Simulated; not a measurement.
## Phonon-limited resistivity of SrSiSn in the AlB2 type

Question: is the lattice of SrSiSn in the AlB2 type stable, and if so, what are its coupling constant and resistivity?

Main program and level: unnamed code; DFT PBE, scalar-relativistic, plane waves, PAW; PAW set soft_1.

The structure was built from a prototype and need not be the compound's stable phase.

## 1. The starting structure

It takes space group P-6m2 (No. 187, hexagonal). The conventional cell has a = 4.841 Å, b = 4.841 Å, c = 5.083 Å, α = 90.00°, β = 90.00°, γ = 120.00°. Nearest to Sr lie 6 Sn at 3.78 Å and 6 Si at 3.78 Å. Nearest to Si lie 3 Sn at 2.80 Å and 6 Sr at 3.78 Å. Nearest to Sn lie 3 Si at 2.80 Å and 6 Sr at 3.78 Å. Farther neighbours are not listed.

## 2. Relaxation

Lattice constant and positions set the bands and the force constants, so the cell is relaxed first.

input.yaml

```yaml
crystal:
  lattice:
    - [4.8414, 0.0, 0.0]
    - [-2.4207, 4.19278, 0.0]
    - [0.0, 0.0, 5.08347]
  atoms:
    - { symbol: Sr, position: [0.0, 0.0, 0.0] }
    - { symbol: Si, position: [0.33333333, 0.66666667, 0.5] }
    - { symbol: Sn, position: [0.66666667, 0.33333333, 0.5] }
kpoints:
  mp_grid: { grid: [9, 9, 6] }
hamiltonian:
  xc: pbe
  pseudopotentials: { kind: paw, paw: { folder: soft_1 } }
scf:
  occupations: { method: gaussian, width: 0.1 }
output:
  forces: true
  stress: true
  eigenvalues: true
relax:
  adjacent_minimum: "off"
  f_tol: 0.005
  max_steps: 80
  cell: { stress_tol: 0.05 }
```

The run is started by

```
$ dft run input.yaml --threads 4 --pin off --max-ram 12288MiB --backend cpu --events-out ev --progress --plain --runs-dir out
```

Numbers of over 12 decimals in the logs are rounded to 6 here.

Log:

```text
Engine: dft, aarch64-unknown-linux-gnu
Pseudopotentials: kind: paw
Pseudopotential: Sr, paw, valence charge 10, recommended cutoff 420 eV (normal), soft_1/Sr.paw
Pseudopotential: Si, paw, valence charge 4, recommended cutoff 420 eV (normal), soft_1/Si.paw
Pseudopotential: Sn, paw, valence charge 14, recommended cutoff 420 eV (normal), soft_1/Sn.paw
Functional definition: PBE
  parameter kappa = 0.804
  parameter beta = 0.066725
  exchange = pbe_x(kappa = kappa, mu = beta*pi^2/3)
  correlation = pbe_c(beta = beta)
Crystal: 3 atoms, lattice volume = 103.189 Å³
Basis set: ecut = 420 eV, 1991 PW (Γ), exchange–correlation on 72×72×72 points (8 copies of the dense FFT grid, shifted against one another)
Bands: 18, of which v1, the nominal top of the filled ones, is band 14 counted from 1 (13 counted from 0)
Symmetry: 12 space group operations
Space group: P-6m2 (ITA 187), of the structure as read, at distance tolerance 4.7e-5 Å
k-points: 48 of 486 (time reversal used)
Non-local potential: Sr, projectors of the file, l = 0: 3, l = 1: 2, l = 2: 2
Non-local potential: Si, projectors of the file, l = 0: 2, l = 1: 2, l = 2: 1
Non-local potential: Sn, projectors of the file, l = 0: 2, l = 1: 2, l = 2: 2, l = 3: 1
PAW form: soft (Blöchl's): semilocal exchange-correlation on the pseudo side does not see the compensation charge
PAW one-centre angular grid: Sr, 110 points (default); XC on 64 Gauss nodes
PAW one-centre angular grid: Si, 110 points (default); XC on 64 Gauss nodes
PAW one-centre angular grid: Sn, 590 points (default); XC on 64 Gauss nodes
Initial density: superposition of atomic densities (chi_scale 0.1, normalization cell, long waves kept (reshape's long-wave potential 0.00 eV rms))
Initial wavefunctions: pseudopotential atomic-orbital guess
Functional: x = pbe(κ = 0.804, μ = 0.219515), c = pbe(β = 0.066725)
SCF iter   1: F=—  HF=-10205.411835 eV  |F-HF|=—  |Δ(HF+E_count)|=         —  Δρ=2.61e-2  dr2=1.51e0  ethr=3.10e-3  ⟨swp⟩=7.8  Hψ=5912  notcnv=0
preconditioner: auto → Kerker (q_TF=auto, 2.195 Å⁻¹)  [metal: Δε(μ)=0.036 eV  Ē_g=5.648 eV  σ=0.100 eV  W_gap=0.20  n_scr=20 (ndim 8)  ℏωp=11.6 eV  f_vac=0.000  D(μ)=2.47/eV (n_scr^D=20)]
SCF iter   2: F=—  HF=-10205.017730 eV  |F-HF|=—  |Δ(HF+E_count)|=   3.94e-1  Δρ=1.43e-2  dr2=4.53e-1  ethr=3.10e-3  ⟨swp⟩=3.9  Hψ=2147  notcnv=0  defer=1
SCF iter   3: F=—  HF=-10204.876858 eV  |F-HF|=—  |Δ(HF+E_count)|=   1.41e-1  Δρ=3.48e-3  dr2=2.13e-2  ethr=1.62e-3  ⟨swp⟩=4.1  Hψ=1721  notcnv=0  defer=1
SCF iter   4: F=—  HF=-10204.873956 eV  |F-HF|=—  |Δ(HF+E_count)|=   2.90e-3  Δρ=1.10e-3  dr2=1.54e-3  ethr=7.61e-5  ⟨swp⟩=3.0  Hψ=1653  notcnv=0  defer=1
SCF iter   5: F=—  HF=-10204.874323 eV  |F-HF|=—  |Δ(HF+E_count)|=   3.66e-4  Δρ=2.89e-4  dr2=1.90e-4  ethr=5.51e-6  ⟨swp⟩=2.1  Hψ=1136  notcnv=0  defer=1
SCF iter   6: F=—  HF=-10204.874366 eV  |F-HF|=—  |Δ(HF+E_count)|=   4.30e-5  Δρ=6.76e-5  dr2=1.03e-5  ethr=6.77e-7  ⟨swp⟩=2.7  Hψ=1427  notcnv=0  defer=1
SCF iter   7: F=—  HF=-10204.874370 eV  |F-HF|=—  |Δ(HF+E_count)|=   4.35e-6  Δρ=1.82e-5  dr2=5.54e-7  ethr=3.67e-8  ⟨swp⟩=2.0  Hψ=1068  notcnv=0  defer=1
SCF iter   8: F=-10204.874370 eV  HF=-10204.874370 eV  |F-HF|=1.66e-9  |Δ(HF+E_count)|=   2.93e-7  Δρ=4.97e-6  dr2=4.24e-8  ethr=3.57e-10  ⟨swp⟩=9.3  Hψ=5047  notcnv=0
SCF 1 converged in 8 iterations: F = -10204.874370 eV  dr2 = 4.24e-8
  greatest PAW one-centre occupation: 0.991 electrons in one spin orbital (limit 2), on the Sn atom at site 2 (counted from 0), in its partial waves of l = 2
relax step   1: F+E_penalty+E_count = -10204.87437034 eV  Δ(F+E_penalty+E_count) = +0.000e0 eV  max|allowed force component| = 2.529e-16 eV/Å  Δτ_max = 0.0000 Å  P = -4.330 GPa  Ω = 103.189 Å³  (8 SCF iters, dr2 threshold 1.00e-7 eV, accepted)
Crystal: 3 atoms, lattice volume = 93.367 Å³
Basis set: ecut = 420 eV, 1799 PW (Γ), exchange–correlation on 72×72×72 points (8 copies of the dense FFT grid, shifted against one another)
Initial density: handed on by an earlier stage of this run
Initial wavefunctions: those handed on with the density
iter 1 solved again at ethr=1.13e-4 eV; its pass at ethr=3.10e-3 eV (dr2=3.18e-2 eV) is discarded
SCF iter   1: F=—  HF=-10205.109969 eV  |F-HF|=—  |Δ(HF+E_count)|=         —  Δρ=3.22e-3  dr2=3.29e-2  ethr=1.13e-4  ⟨swp⟩=2.0  Hψ=6206  notcnv=0
preconditioner: auto → Kerker (q_TF=auto, 2.232 Å⁻¹)  [metal: Δε(μ)=0.033 eV  Ē_g=6.247 eV  σ=0.100 eV  W_gap=0.18  n_scr=20 (ndim 8)  ℏωp=12.2 eV  f_vac=0.000  D(μ)=2.28/eV (n_scr^D=20)]
SCF iter   2: F=—  HF=-10205.102846 eV  |F-HF|=—  |Δ(HF+E_count)|=   7.12e-3  Δρ=2.09e-3  dr2=1.41e-2  ethr=1.13e-4  ⟨swp⟩=1.1  Hψ=872  notcnv=0
SCF iter   3: F=—  HF=-10205.097907 eV  |F-HF|=—  |Δ(HF+E_count)|=   4.94e-3  Δρ=4.32e-4  dr2=4.13e-4  ethr=5.04e-5  ⟨swp⟩=2.0  Hψ=1088  notcnv=0
SCF iter   4: F=—  HF=-10205.097857 eV  |F-HF|=—  |Δ(HF+E_count)|=   5.00e-5  Δρ=2.05e-4  dr2=6.01e-5  ethr=1.48e-6  ⟨swp⟩=2.4  Hψ=1426  notcnv=0
SCF iter   5: F=—  HF=-10205.097889 eV  |F-HF|=—  |Δ(HF+E_count)|=   3.21e-5  Δρ=4.03e-5  dr2=3.69e-6  ethr=2.15e-7  ⟨swp⟩=3.0  Hψ=1566  notcnv=0
SCF iter   6: F=—  HF=-10205.097888 eV  |F-HF|=—  |Δ(HF+E_count)|=   5.19e-7  Δρ=1.31e-5  dr2=3.61e-7  ethr=1.32e-8  ⟨swp⟩=2.8  Hψ=1544  notcnv=0
SCF iter   7: F=-10205.097888 eV  HF=-10205.097888 eV  |F-HF|=9.64e-10  |Δ(HF+E_count)|=   7.92e-9  Δρ=4.23e-6  dr2=3.70e-8  ethr=1.07e-9  ⟨swp⟩=8.2  Hψ=4463  notcnv=0
SCF 2 converged in 7 iterations: F = -10205.097888 eV  dr2 = 3.70e-8
  greatest PAW one-centre occupation: 0.990 electrons in one spin orbital (limit 2), on the Sn atom at site 2 (counted from 0), in its partial waves of l = 2
relax step   2: F+E_penalty+E_count = -10205.09788834 eV  Δ(F+E_penalty+E_count) = -2.235e-1 eV  max|allowed force component| = 5.705e-17 eV/Å  Δτ_max = 0.0000 Å  P = -2.257 GPa  Ω = 93.367 Å³  energy of the carried Pulay correction = +2.539e-4 eV  (7 SCF iters, dr2 threshold 3.00e-7 eV, accepted)
Crystal: 3 atoms, lattice volume = 86.363 Å³
Basis set: ecut = 420 eV, 1677 PW (Γ), exchange–correlation on 72×72×72 points (8 copies of the dense FFT grid, shifted against one another)
iter 1 solved again at ethr=7.85e-5 eV; its pass at ethr=3.10e-3 eV (dr2=2.20e-2 eV) is discarded
SCF iter   1: F=—  HF=-10205.180453 eV  |F-HF|=—  |Δ(HF+E_count)|=         —  Δρ=2.92e-3  dr2=2.29e-2  ethr=7.85e-5  ⟨swp⟩=1.7  Hψ=6515  notcnv=0
preconditioner: auto → Resta (q_TF=auto, 2.261 Å⁻¹)  ε∞=4.8  [insulator: Δε(μ)=0.103 eV  Ē_g=6.496 eV  σ=0.100 eV  W_gap=0.52  n_scr=20 (ndim 8)  ℏωp=12.6 eV  f_vac=0.000  D(μ)=1.25/eV (n_scr^D=8)  ε∞_Penn≈4.8]
SCF iter   2: F=—  HF=-10205.173816 eV  |F-HF|=—  |Δ(HF+E_count)|=   6.64e-3  Δρ=1.53e-3  dr2=5.50e-3  ethr=7.85e-5  ⟨swp⟩=2.1  Hψ=1057  notcnv=0
SCF iter   3: F=—  HF=-10205.171816 eV  |F-HF|=—  |Δ(HF+E_count)|=   2.00e-3  Δρ=3.28e-4  dr2=1.25e-4  ethr=1.96e-5  ⟨swp⟩=2.0  Hψ=1100  notcnv=0
SCF iter   4: F=—  HF=-10205.171804 eV  |F-HF|=—  |Δ(HF+E_count)|=   1.18e-5  Δρ=1.19e-4  dr2=1.31e-5  ethr=4.45e-7  ⟨swp⟩=2.0  Hψ=1494  notcnv=0
SCF iter   5: F=—  HF=-10205.171806 eV  |F-HF|=—  |Δ(HF+E_count)|=   2.10e-6  Δρ=1.90e-5  dr2=6.29e-7  ethr=4.66e-8  ⟨swp⟩=2.4  Hψ=1280  notcnv=0
SCF iter   6: F=-10205.171806 eV  HF=-10205.171806 eV  |F-HF|=1.84e-9  |Δ(HF+E_count)|=  1.15e-10  Δρ=5.02e-6  dr2=3.77e-8  ethr=1.07e-9  ⟨swp⟩=8.8  Hψ=4713  notcnv=0
SCF 3 converged in 6 iterations: F = -10205.171806 eV  dr2 = 3.77e-8
relax step   3: F+E_penalty+E_count = -10205.17180587 eV  Δ(F+E_penalty+E_count) = -7.392e-2 eV  max|allowed force component| = 1.912e-16 eV/Å  Δτ_max = 0.0000 Å  P = -0.104 GPa  Ω = 86.363 Å³  energy of the carried Pulay correction = +4.529e-4 eV  (6 SCF iters, dr2 threshold 3.00e-7 eV, accepted)
[...]
relax step   4: F+E_penalty+E_count = -10205.17395378 eV  Δ(F+E_penalty+E_count) = -2.148e-3 eV  max|allowed force component| = 7.278e-16 eV/Å  Δτ_max = 0.0000 Å  P = +0.029 GPa  Ω = 85.572 Å³  energy of the carried Pulay correction = +4.778e-4 eV  (5 SCF iters, dr2 threshold 3.00e-7 eV, accepted)
[...]
relax step   5: F+E_penalty+E_count = -10205.17417003 eV  Δ(F+E_penalty+E_count) = -2.162e-4 eV  max|allowed force component| = 1.496e-16 eV/Å  Δτ_max = 0.0000 Å  P = -0.003 GPa  Ω = 85.755 Å³  energy of the carried Pulay correction = +4.720e-4 eV  (4 SCF iters, dr2 threshold 9.51e-8 eV, accepted)
Basis set: ecut = 420 eV, 1653 PW (Γ), exchange–correlation on 64×64×64 points (8 copies of the dense FFT grid, shifted against one another)
Initial wavefunctions: pseudopotential atomic-orbital guess (no wavefunctions were taken with the density)
iter 1 solved again at ethr=9.46e-7 eV; its pass at ethr=3.10e-3 eV (dr2=2.65e-4 eV) is discarded
SCF iter   1: F=—  HF=-10205.173801 eV  |F-HF|=—  |Δ(HF+E_count)|=         —  Δρ=5.34e-5  dr2=3.99e-7  ethr=9.46e-7  ⟨swp⟩=4.1  Hψ=8243  notcnv=0
eigensolver tolerance schedule: the retry pair's looser diagonalisation over-reported the residual by 662.99 of it (diagonalisation noise at 0.25 of the residual, at the tolerance the schedule requests for it); recorded, not acted on — ethr = c·dr2/N_el stays at c = 1.0e-1
preconditioner: auto → Resta (q_TF=auto, 2.264 Å⁻¹)  ε∞=4.7  [insulator: Δε(μ)=0.143 eV  Ē_g=6.549 eV  σ=0.100 eV  W_gap=0.69  n_scr=20 (ndim 8)  ℏωp=12.7 eV  f_vac=0.000  D(μ)=1.05/eV (n_scr^D=2)  ε∞_Penn≈4.7]
SCF iter   2: F=—  HF=-10205.173800 eV  |F-HF|=—  |Δ(HF+E_count)|=   8.92e-7  Δρ=2.68e-5  dr2=9.70e-8  ethr=1.43e-9  ⟨swp⟩=3.3  Hψ=1979  notcnv=0
SCF iter   3: F=—  HF=-10205.173801 eV  |F-HF|=—  |Δ(HF+E_count)|=   4.58e-7  Δρ=5.37e-6  dr2=7.33e-9  ethr=3.46e-10  ⟨swp⟩=2.0  Hψ=1516  notcnv=0
SCF iter   4: F=—  HF=-10205.173801 eV  |F-HF|=—  |Δ(HF+E_count)|=   1.75e-8  Δρ=4.71e-7  dr2=3.85e-10  ethr=2.62e-11  ⟨swp⟩=3.0  Hψ=1567  notcnv=0
SCF iter   5: F=—  HF=-10205.173801 eV  |F-HF|=—  |Δ(HF+E_count)|=  4.18e-11  Δρ=1.85e-7  dr2=5.76e-11  ethr=1.37e-12  ⟨swp⟩=2.0  Hψ=1107  notcnv=0
SCF iter   6: F=-10205.173801 eV  HF=-10205.173801 eV  |F-HF|=1.82e-12  |Δ(HF+E_count)|=  7.28e-12  Δρ=5.70e-8  dr2=3.97e-12  ethr=1.00e-12  ⟨swp⟩=8.2  Hψ=4738  notcnv=0
SCF 6 converged in 6 iterations: F = -10205.173801 eV  dr2 = 3.97e-12
relax step   6: F+E_penalty+E_count = -10205.17380090 eV  Δ(F+E_penalty+E_count) = +3.691e-4 eV  max|allowed force component| = 1.218e-16 eV/Å  Δτ_max = 0.0000 Å  P = -0.004 GPa  Ω = 85.755 Å³  stress off target by 4.92e-3 GPa  SCF on the basis re-selected at this cell (its energy is not comparable with the rows above)  (6 SCF iters)
basis re-selected at this cell: Δ(F+E_penalty+E_count) = +3.691e-4 eV, ΔP = -0.001 GPa vs the last step (what re-selecting the basis moved, of the pressure what is left beyond the Pulay correction that the steps carried, after the strain that the cell walked since its last selection, with what the two solves' SCF thresholds leave and, on support functions, any second-order correction that the steps lacked; it is no measure of the basis error at this ecutwfc). The dense FFT grid was sized anew with the basis: this SCF ran on 32×32×32 points, the steps before it on 36×36×36, so part of this shift can come from that change (see relax.cell in the input reference). [rest of the remark cut]
SCF converged after 6 iterations
Free energy (F): -10205.173801 eV
Harris-Foulkes:  -10205.173801 eV  (|F-HF|=1.82e-12)
Internal energy: -10205.168552 eV  (E = F + TS)
E sigma→0 (E₀):  -10205.171177 eV
Entropy (-TS):   -0.005249 eV (-1.750 meV/atom)
Fermi energy:    8.224486 eV
--- Per-component energies (eV) ---
  E_band       = -199.338262
  E_kinetic    = 439.487854
  E_local      = -1968.772722  (includes V_loc(G=0)·N_el)
  E_nonlocal   = 399.879028
  E_hartree    = 790.120354
  E_xc         = -357.016657
  E_vxc        = -282.827887  (∫ρ·V_xc dr)
  E_paw        = -7570.923119  (= ΣΔE_a)
  E_vpaw       = -367.345550  (= ΣTr[D̂ρ^β])
  E_aug_tail   = 0.000320  (compensation charges beyond the density's cutoff)
  E_ewald      = -1937.943611
  E_smearing   = -0.005249  (= −TS)
  E_closure    = 0.000000  (closes the sum)
  Σ components = -10205.173801   (vs F -10205.173801, Δ=0.00e0)
--- Forces (eV/Å), atoms counted from 1 ---
  atom   1  Sr     0.00000000     0.00000000    -0.00000000
  atom   2  Si     0.00000000     0.00000000     0.00000000
  atom   3  Sn     0.00000000    -0.00000000     0.00000000
  max |Σ_I F_I| component: 7.86e-17 eV/Å
--- Stress (GPa, compression-positive) ---
       -0.004916       0.000000       0.000000
       -0.000000      -0.004916       0.000000
        0.000000       0.000000      -0.002856
  P = ⅓ Tr σ = -0.0042 GPa (-0.042 kbar)
--- Band table (eV; the first three rows and the last of 48) ---
  k-point 0: bands = [... 10 lower, 5.8248, 6.1921, 6.1921, 6.8816, 8.7753, 9.8956, 9.8956, 11.4706]
  k-point 1: bands = [... 10 lower, 5.7760, 6.0016, 6.2969, 6.2969, 9.4697, 9.4697, 9.7819, 11.9124]
  k-point 2: bands = [... 10 lower, 4.6397, 6.1457, 6.5389, 6.5389, 8.9286, 8.9286, 10.8318, 11.0704]
  k-point 47: bands = [... 10 lower, 0.6471, 4.6232, 6.5701, 6.6185, 10.3566, 10.5356, 10.7718, 13.0883]
--- Relaxed structure (5 steps of the walk, 5 accepted, 1 SCFs on fresh bases) ---
  F+E_penalty+E_count = -10205.17380090 eV   max|allowed force component| = 1.218e-16 eV/Å   (the final SCF, on the basis selected at the relaxed cell)
  cell:  # Å, volume = 85.7549 Å³
    - [4.675758, 0, 1.2832210431299708e-17]
    - [-2.337879, 4.049326, -6.4161052156498556e-18]
    - [1.3473813545374203e-17, 0, 4.529228]
  atoms:
    - { symbol: Sr, position: [0, 0, 0] }
    - { symbol: Si, position: [0.333333, 0.666667, 0.5] }
    - { symbol: Sn, position: [0.666667, 0.333333, 0.5] }
```

Elapsed: 20 s, on 4 threads of Arm Neoverse V1, shared host; peak memory 0.48 GiB; 75 s of CPU time.

Step by step:

```csv
step,energy less that of the first step (eV),largest force component (eV/Å),pressure (GPa),volume (Å³)
1,0.0000,0.0000,-4.33,103.19
2,-0.2235,0.0000,-2.26,93.37
3,-0.2974,0.0000,-0.10,86.36
4,-0.2996,0.0000,0.03,85.57
5,-0.2998,0.0000,0.00,85.75
6*,-0.2994,0.0000,0.00,85.75
```

Relaxation steps marked * repeat the geometry before them on a plane-wave basis chosen anew for their cell, so energy and pressure can jump there.

The run keeps the 12 symmetry operations that it works with, so distortions that break them were not tested.

```csv
"conventional cell, symmetrised",before,after,change
a (Å),4.841,4.676,-3.4 %
b (Å),4.841,4.676,-3.4 %
c (Å),5.083,4.529,-10.9 %
volume (Å³/atom),34.40,28.58,-16.9 %
```

Final coordinates:

```cif
data_structure
_symmetry_space_group_name_H-M 'P 1'
_symmetry_Int_Tables_number 1
_cell_length_a 4.6758
_cell_length_b 4.6758
_cell_length_c 4.5292
_cell_angle_alpha 90.000
_cell_angle_beta 90.000
_cell_angle_gamma 120.000
_cell_volume 85.75
loop_
_atom_site_label
_atom_site_type_symbol
_atom_site_fract_x
_atom_site_fract_y
_atom_site_fract_z
_atom_site_occupancy
Sr1 Sr 0.00000 0.00000 0.00000 1
Si2 Si 0.33333 0.66667 0.50000 1
Sn3 Sn 0.66667 0.33333 0.50000 1
```

This step gave:

- pressure: -0.004229 GPa
- volume per atom: 28.58 Å³/atom
- metallic on mesh: yes
- gap on the k-mesh: 0 eV

The largest force is now zero by symmetry and the largest stress component 0.0049 GPa.

## 3. Relaxation

The cell moved far, so the relaxation is started again from the new cell to confirm it.

input.yaml, the sections that differ from step 2:

```yaml
crystal:
  lattice:
    - [4.6757583656, 0.0, 0.0]
    - [-2.3378791828, 4.0493255265, 0.0]
    - [0.0, 0.0, 4.5292284753]
  atoms:
    - { symbol: Sr, position: [0.0, 0.0, 0.0] }
    - { symbol: Si, position: [0.3333333333, 0.6666666667, 0.5] }
    - { symbol: Sn, position: [0.6666666667, 0.3333333333, 0.5] }
# kpoints, hamiltonian, scf, output, relax: as in step 2
```

Log:

```text
[the first part of the log is left out]
  E_vxc        = -282.827882  (∫ρ·V_xc dr)
  E_paw        = -7570.923120  (= ΣΔE_a)
  E_vpaw       = -367.345552  (= ΣTr[D̂ρ^β])
  E_aug_tail   = 0.000320  (compensation charges beyond the density's cutoff)
  E_ewald      = -1937.943611
  E_smearing   = -0.005249  (= −TS)
  E_closure    = 0.000000  (closes the sum)
  Σ components = -10205.173801   (vs F -10205.173801, Δ=0.00e0)
[...]
--- Stress (GPa, compression-positive) ---
       -0.004917       0.000000       0.000000
       -0.000000      -0.004917       0.000000
        0.000000       0.000000      -0.002854
  P = ⅓ Tr σ = -0.0042 GPa (-0.042 kbar)
--- Band table (eV; the first three rows and the last of 48) ---
[...]
--- Relaxed structure (1 steps of the walk, 1 accepted, 1 SCFs on fresh bases) ---
[...]
cell:  # Å, volume = 85.7549 Å³
    - [4.675758, 0.0, 0.0]
    - [-2.337879, 4.049326, 0.0]
    - [0.0, 0.0, 4.5292284753]
  atoms:
    - { symbol: Sr, position: [0.0, 0.0, 0.0] }
    - { symbol: Si, position: [0.333333, 0.666667, 0.5] }
    - { symbol: Sn, position: [0.666667, 0.333333, 0.5] }
```

Wall time 6.3 s (4 threads); peak memory 0.45 GiB.

Little changed from the start: no atom moved by 0.005 Å and no cell edge by 0.1 %.

The largest force is now zero by symmetry and the largest stress component 0.0049 GPa.

## 4. Tight relaxation

No force is left; the cell is relaxed once more with another smearing and tight thresholds.

input.yaml, the sections that differ from step 3:

```yaml
kpoints:
  mp_grid: { grid: [6, 6, 6] }
scf:
  occupations: { method: methfessel_paxton, width: 0.2 }
relax:
  adjacent_minimum: "off"
  f_tol: 0.001
  max_steps: 60
  cell: { stress_tol: 0.01 }
# crystal, hamiltonian, output: as in step 3
```

Log:

```text
[the first part of the log is left out]
  E_vxc        = -282.851622  (∫ρ·V_xc dr)
  E_paw        = -7571.048259  (= ΣΔE_a)
  E_vpaw       = -367.525899  (= ΣTr[D̂ρ^β])
  E_aug_tail   = 0.000317  (compensation charges beyond the density's cutoff)
  E_ewald      = -1932.793535
  E_smearing   = 0.004712  (= −TS)
  E_closure    = 0.000000  (closes the sum)
  Σ components = -10205.199872   (vs F -10205.199872, Δ=0.00e0)
[...]
--- Stress (GPa, compression-positive) ---
       -0.001163       0.000000      -0.000000
        0.000000      -0.001163      -0.000000
       -0.000000      -0.000000       0.002101
  P = ⅓ Tr σ = -0.0001 GPa (-0.001 kbar)
--- Band table (eV; the first three rows and the last of 28) ---
[...]
--- Relaxed structure (4 steps of the walk, 4 accepted, 1 SCFs on fresh bases) ---
[...]
cell:  # Å, volume = 86.0738 Å³
    - [4.624939, 0.0, 0.0]
    - [-2.312470, 4.005315, 0.0]
    - [0.0, 0.0, 4.646523]
  atoms:
    - { symbol: Sr, position: [0, 0, 0.0] }
    - { symbol: Si, position: [0.333333, 0.666667, 0.500000] }
    - { symbol: Sn, position: [0.666667, 0.333333, 0.500000] }
```

It took 7.9 s on 4 threads; peak memory 0.41 GiB.

Step by step:

```csv
step,energy less that of the first step (eV),largest force component (eV/Å),pressure (GPa),volume (Å³)
1,0.0000,0.0000,-0.34,85.75
2,-0.0124,0.0000,0.25,85.43
3,-0.0130,0.0000,0.03,85.99
4,-0.0130,0.0000,0.00,86.07
5,-0.0130,0.0000,0.00,86.07
```

The log counts 1 steps on a newly chosen plane-wave basis, not all of them marked here; energy and pressure can jump at such steps.

```csv
"conventional cell, symmetrised",before,after,change
a (Å),4.676,4.625,-1.1 %
b (Å),4.676,4.625,-1.1 %
c (Å),4.529,4.647,+2.6 %
volume (Å³/atom),28.58,28.69,+0.4 %
```

Final coordinates:

```
Sr Si Sn
1.0
     4.62494    0.00000    0.00000
    -2.31247    4.00532    0.00000
     0.00000    0.00000    4.64652
Sr Si Sn
1 1 1
Direct
  0.00000 0.00000 0.00000
  0.33333 0.66667 0.50000
  0.66667 0.33333 0.50000
```

Numbers from this step:

```yaml
pressure: -7.50e-5 GPa
volume_per_atom: 28.69 Å³/atom
```

The largest force is now zero by symmetry and the largest stress component 0.0021 GPa, small enough for phonons.

[end of part 1 of 4]

[Logs are printed without paths, hosts, clocks, repeated set-up lines and the standing remarks that a program may print on its own settings, such as how far it seeks lower states.]

[Hosts, paths, dates, database ids (printed as entryN), source tags and the programs' standing remarks are cut or masked in the printed files.]
